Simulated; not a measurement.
# I(V) of Pt(100) / 4.0 Å vacuum / Rh(100), part 2 of 2

How does Pt(100) / 4.0 Å vacuum / Rh(100) conduct as the bias rises, and where does the voltage fall?

unnamed code; plane-wave DFT, LDA, PAW files; density and current solved under bias between two reservoirs (Landauer), atoms on ideal sites; PAW set soft_1.

So far. Step 2 (Current against voltage): The biased cycles converged, and the potential of a lead differs from one period to the next by at most 63 meV, more than the few hundredths of an eV wanted.

**4. The same junction, with changed settings**

The same run once more with an input made wrong on purpose.

This step: plane-wave DFT, LDA, PAW files; density and current solved under bias between two reservoirs (Landauer), atoms on ideal sites; changed: scf.mixing = {"algorithm": "anderson", "beta": 0.001, "ndim": 1}; PAW set soft_1.

Contents of input.yaml:

```yaml
crystal:
  lattice:
    - [2.7731313745, 0.0, 0.0]
    - [0.0, 2.7731313745, 0.0]
    - [0.0, 0.0, 64.7772000533]
  atoms:
    - { symbol: Pt, position: [0.0, 0.0, 0.1080627133] }
    - { symbol: Pt, position: [0.5, 0.5, 0.1383341668] }
    - { symbol: Pt, position: [0.0, 0.0, 0.1686056204] }
    - { symbol: Pt, position: [0.5, 0.5, 0.1988770739] }
    - { symbol: Pt, position: [0.0, 0.0, 0.2291485274] }
    - { symbol: Pt, position: [0.5, 0.5, 0.2594199809] }
    - { symbol: Pt, position: [0.0, 0.0, 0.2896914344] }
    - { symbol: Pt, position: [0.5, 0.5, 0.3199628879] }
    - { symbol: Pt, position: [0.0, 0.0, 0.3502343414] }
    - { symbol: Pt, position: [0.5, 0.5, 0.3805057949] }
    - { symbol: Pt, position: [0.0, 0.0, 0.4107772484] }
    - { symbol: Pt, position: [0.5, 0.5, 0.441048702] }
    - { symbol: Pt, position: [0.0, 0.0, 0.4713201555] }
    - { symbol: Rh, position: [0.0, 0.0, 0.5330702774] }
    - { symbol: Rh, position: [0.5, 0.5, 0.5606754319] }
    - { symbol: Rh, position: [0.0, 0.0, 0.5882805865] }
    - { symbol: Rh, position: [0.5, 0.5, 0.6158857411] }
    - { symbol: Rh, position: [0.0, 0.0, 0.6434908956] }
    - { symbol: Rh, position: [0.5, 0.5, 0.6710960502] }
    - { symbol: Rh, position: [0.0, 0.0, 0.6987012047] }
    - { symbol: Rh, position: [0.5, 0.5, 0.7263063593] }
    - { symbol: Rh, position: [0.0, 0.0, 0.7539115139] }
    - { symbol: Rh, position: [0.5, 0.5, 0.7815166684] }
    - { symbol: Rh, position: [0.0, 0.0, 0.809121823] }
    - { symbol: Rh, position: [0.5, 0.5, 0.8367269775] }
    - { symbol: Rh, position: [0.0, 0.0, 0.8643321321] }
    - { symbol: Rh, position: [0.5, 0.5, 0.8919372867] }
kpoints:
  mp_grid: { grid: [7, 7, 1] }
hamiltonian:
  xc: lda
  pseudopotentials: { kind: paw, paw: { folder: soft_1 }, xc_functional: pbe }
scf:
  occupations: { method: fermi_dirac, width: 0.1 }
  max_iter: 80
  mixing: { algorithm: anderson, beta: 0.001, ndim: 1 }
output:
  current_voltage:
    leads: [[5, 7], [19, 21]]
    bias: [0.5, -0.5, 1.0, -1.0]
    kmesh: [16, 16]
    de: 0.036
    electrode_ends: [12, 13]
  write_potential: true
  write_density: true
  volumetric_format: npy
```

On the command line:

```console
$ dft run input.yaml --threads 4 --pin off --max-ram 15360MiB --backend cpu --events-out ev --progress --plain --runs-dir out
```

Numbers of over 12 decimals in the logs are rounded to 6 here.

The program printed:

```text
Engine: dft, aarch64-unknown-linux-gnu
Pseudopotentials: kind: paw
Pseudopotential: Pt, paw, valence charge 18, recommended cutoff 420 eV (normal), soft_1/Pt.paw
Pseudopotential: Rh, paw, valence charge 17, recommended cutoff 420 eV (normal), soft_1/Rh.paw
Functional definition: SPW92
  exchange = slater_x
  correlation = pw_c
Crystal: 27 atoms, lattice volume = 498.153 Å³
Basis set: ecut = 420 eV, 9909 PW (Γ)
Bands: 284, of which v1, the nominal top of the filled ones, is band 236 counted from 1 (235 counted from 0)
Symmetry: 8 space group operations
Space group: P4mm (ITA 99), of the structure as read, at distance tolerance 7.9e-5 Å
k-points: 10 of 49
Non-local potential: Pt, projectors of the file, l = 0: 3, l = 1: 2, l = 2: 2, l = 3: 1
Non-local potential: Rh, projectors of the file, l = 0: 3, l = 1: 2, l = 2: 2, l = 3: 1
PAW form: soft (Blöchl's): semilocal exchange-correlation on the pseudo side does not see the compensation charge
PAW frozen core: Pt, regenerated for the run's functional, and the local potential with it (the file was generated under x = pbe(κ = 0.804, μ = 0.219515), c = pbe(β = 0.066725))
PAW frozen core: Rh, regenerated for the run's functional, and the local potential with it (the file was generated under x = pbe(κ = 0.804, μ = 0.219515), c = pbe(β = 0.066725))
PAW one-centre angular grid: Pt, 590 points (default); XC on 64 Gauss nodes
PAW one-centre angular grid: Rh, 590 points (default); XC on 64 Gauss nodes
Initial density: superposition of atomic densities (neutral atoms: chi_scale 0, normalization atom)
Initial wavefunctions: pseudopotential atomic-orbital guess
Functional: x = slater, c = lda
SCF iter   1: F=—  HF=-247119.606197 eV  |F-HF|=—  |Δ(HF+E_count)|=         —  Δρ=1.26e-1  dr2=1.32e4  ethr=3.10e-3  ⟨swp⟩=6.2  Hψ=10143  notcnv=0  defer=77
preconditioner: auto → LDOS  [metal: Δε(μ)=0.002 eV  Ē_g=7.185 eV  σ=0.100 eV  W_gap=0.01  n_scr=178 (ndim 1)  ℏωp=26.6 eV  f_vac=0.192  D(μ)=35.20/eV (n_scr^D=432)  β=0.001 kept]
SCF iter   2: F=—  HF=-247119.551000 eV  |F-HF|=—  |Δ(HF+E_count)|=   5.52e-2  Δρ=1.25e-1  dr2=1.31e4  ethr=3.10e-3  ⟨swp⟩=1.1  Hψ=3272  notcnv=0  defer=79
SCF iter   3: F=—  HF=-247119.485949 eV  |F-HF|=—  |Δ(HF+E_count)|=   6.51e-2  Δρ=1.25e-1  dr2=1.31e4  ethr=3.10e-3  ⟨swp⟩=1.7  Hψ=2947  notcnv=0  defer=79
SCF iter   4: F=—  HF=-247119.365407 eV  |F-HF|=—  |Δ(HF+E_count)|=   1.21e-1  Δρ=1.25e-1  dr2=1.31e4  ethr=3.10e-3  ⟨swp⟩=1.5  Hψ=3337  notcnv=0  defer=79
SCF iter   5: F=—  HF=-247119.282155 eV  |F-HF|=—  |Δ(HF+E_count)|=   8.33e-2  Δρ=1.25e-1  dr2=1.31e4  ethr=3.10e-3  ⟨swp⟩=1.1  Hψ=2806  notcnv=0  defer=79
SCF iter   6: F=—  HF=-247119.200502 eV  |F-HF|=—  |Δ(HF+E_count)|=   8.17e-2  Δρ=1.25e-1  dr2=1.30e4  ethr=3.10e-3  ⟨swp⟩=1.1  Hψ=2698  notcnv=0  defer=79
SCF iter   7: F=—  HF=-247119.120798 eV  |F-HF|=—  |Δ(HF+E_count)|=   7.97e-2  Δρ=1.25e-1  dr2=1.30e4  ethr=3.10e-3  ⟨swp⟩=1.1  Hψ=2680  notcnv=0  defer=79
SCF iter   8: F=—  HF=-247119.040740 eV  |F-HF|=—  |Δ(HF+E_count)|=   8.01e-2  Δρ=1.24e-1  dr2=1.30e4  ethr=3.10e-3  ⟨swp⟩=1.1  Hψ=2686  notcnv=0  defer=79
SCF iter   9: F=—  HF=-247118.961872 eV  |F-HF|=—  |Δ(HF+E_count)|=   7.89e-2  Δρ=1.24e-1  dr2=1.29e4  ethr=3.10e-3  ⟨swp⟩=1.1  Hψ=2677  notcnv=0  defer=79
[...]
SCF iter  27: F=—  HF=-247117.592369 eV  |F-HF|=—  |Δ(HF+E_count)|=   7.35e-2  Δρ=1.21e-1  dr2=1.25e4  ethr=3.10e-3  ⟨swp⟩=1.0  Hψ=2675  notcnv=0  defer=79
SCF iter  28: F=—  HF=-247117.519224 eV  |F-HF|=—  |Δ(HF+E_count)|=   7.31e-2  Δρ=1.21e-1  dr2=1.24e4  ethr=3.10e-3  ⟨swp⟩=1.0  Hψ=2675  notcnv=0  defer=79
SCF iter  29: F=—  HF=-247117.446395 eV  |F-HF|=—  |Δ(HF+E_count)|=   7.28e-2  Δρ=1.21e-1  dr2=1.24e4  ethr=3.10e-3  ⟨swp⟩=1.0  Hψ=2675  notcnv=0  defer=79
SCF iter  30: F=—  HF=-247117.373839 eV  |F-HF|=—  |Δ(HF+E_count)|=   7.26e-2  Δρ=1.21e-1  dr2=1.24e4  ethr=3.10e-3  ⟨swp⟩=1.0  Hψ=2675  notcnv=0  defer=79
SCF iter  31: F=—  HF=-247117.300794 eV  |F-HF|=—  |Δ(HF+E_count)|=   7.30e-2  Δρ=1.20e-1  dr2=1.24e4  ethr=2.12e-7  ⟨swp⟩=11.0  Hψ=12265  notcnv=0
Mixer restart at iter 31: flushing history
iteration 31: the SCF's residuals had fallen too slowly under its mixing. It goes on by minimising its free energy, and can end on another state than longer mixing would; under `scf.algorithm: density_mixing` no SCF does so, but by `scf.convergence.dm_fallback`
SCF iter  32: F=—  HF=-247289.856022 eV  |F-HF|=—  |Δ(HF+E_count)|=    1.73e2  Δρ=3.10e-1  dr2=6.74e4  ethr=2.12e-7  ⟨swp⟩=9.0  Hψ=38127  notcnv=0
SCF iter  33: F=—  HF=-247663.747074 eV  |F-HF|=—  |Δ(HF+E_count)|=    3.74e2  Δρ=4.72e-1  dr2=4.37e5  ethr=2.12e-7  ⟨swp⟩=29.1  Hψ=53868  notcnv=0
```

It took 10 min on 4 threads of Arm Neoverse V1, shared host; peak memory 5.3 GiB.

Residual by cycle:

cycle, log10 residual and a bar from the least value:
```
        1        4.1 #
        4        4.1 
        7        4.1 
       10        4.1 
       13        4.1 
       16        4.1 
       18        4.1 
       21        4.1 
       24        4.1 
       27        4.1 
       30        4.1 
       33        5.6 ##############################
```

The run was cut off at its time limit.

After 33 cycles the residual stands at 4.4e5.

The fault put into the input: mixing far too weak (scf.mixing).

**5. Summary of results**

```yaml
conductance_at_0_v: 3.8e14 S/m²
current_density_at_minus_1_v: -3.01e14 A/m²
current_density_at_minus_0p5_v: -1.58e14 A/m²
current_density_at_0p5_v: 2.21e14 A/m²
current_density_at_1_v: 3.96e14 A/m²
voltage_drop_at_1_v: 0.866 V
```

What this shows: The junction passes 4.0e14 A/m² at 1 V and has a conductance of 3.8e14 S/m² at 0 V. With 0.38 G0 per surface cell the junction lies between tunnelling and contact. 86.6 % of the bias falls between the cuts in the two leads at 1 V, the rest at the reservoirs. From 0.5 to 1 V in size, I/V changes by a factor of 0.90 on the positive branch (near linear) and 0.96 on the negative one (near linear). At ±1 V the current is 1.3 times larger when the lower lead has the higher Fermi level, and the half mesh gives the same sense (1.3). The leads' potential fails to repeat by up to 63 meV, more than the few hundredths of an eV wanted. On every other k-point the current differs by up to 4.0 % (at 0.5 V), a sign, though no proof, that the mesh serves. Spin-orbit coupling is left out, which matters for Pt. Rh(100) is stretched by 3.1 % in plane to fit Pt(100), at its own atomic volume.

[Logs are printed without paths, hosts, clocks, repeated set-up lines and the standing remarks that a program may print on its own settings, such as how far it seeks lower states.]

[Hosts, paths, dates, database ids (printed as entryN), source tags and the programs' standing remarks are cut or masked in the printed files.]
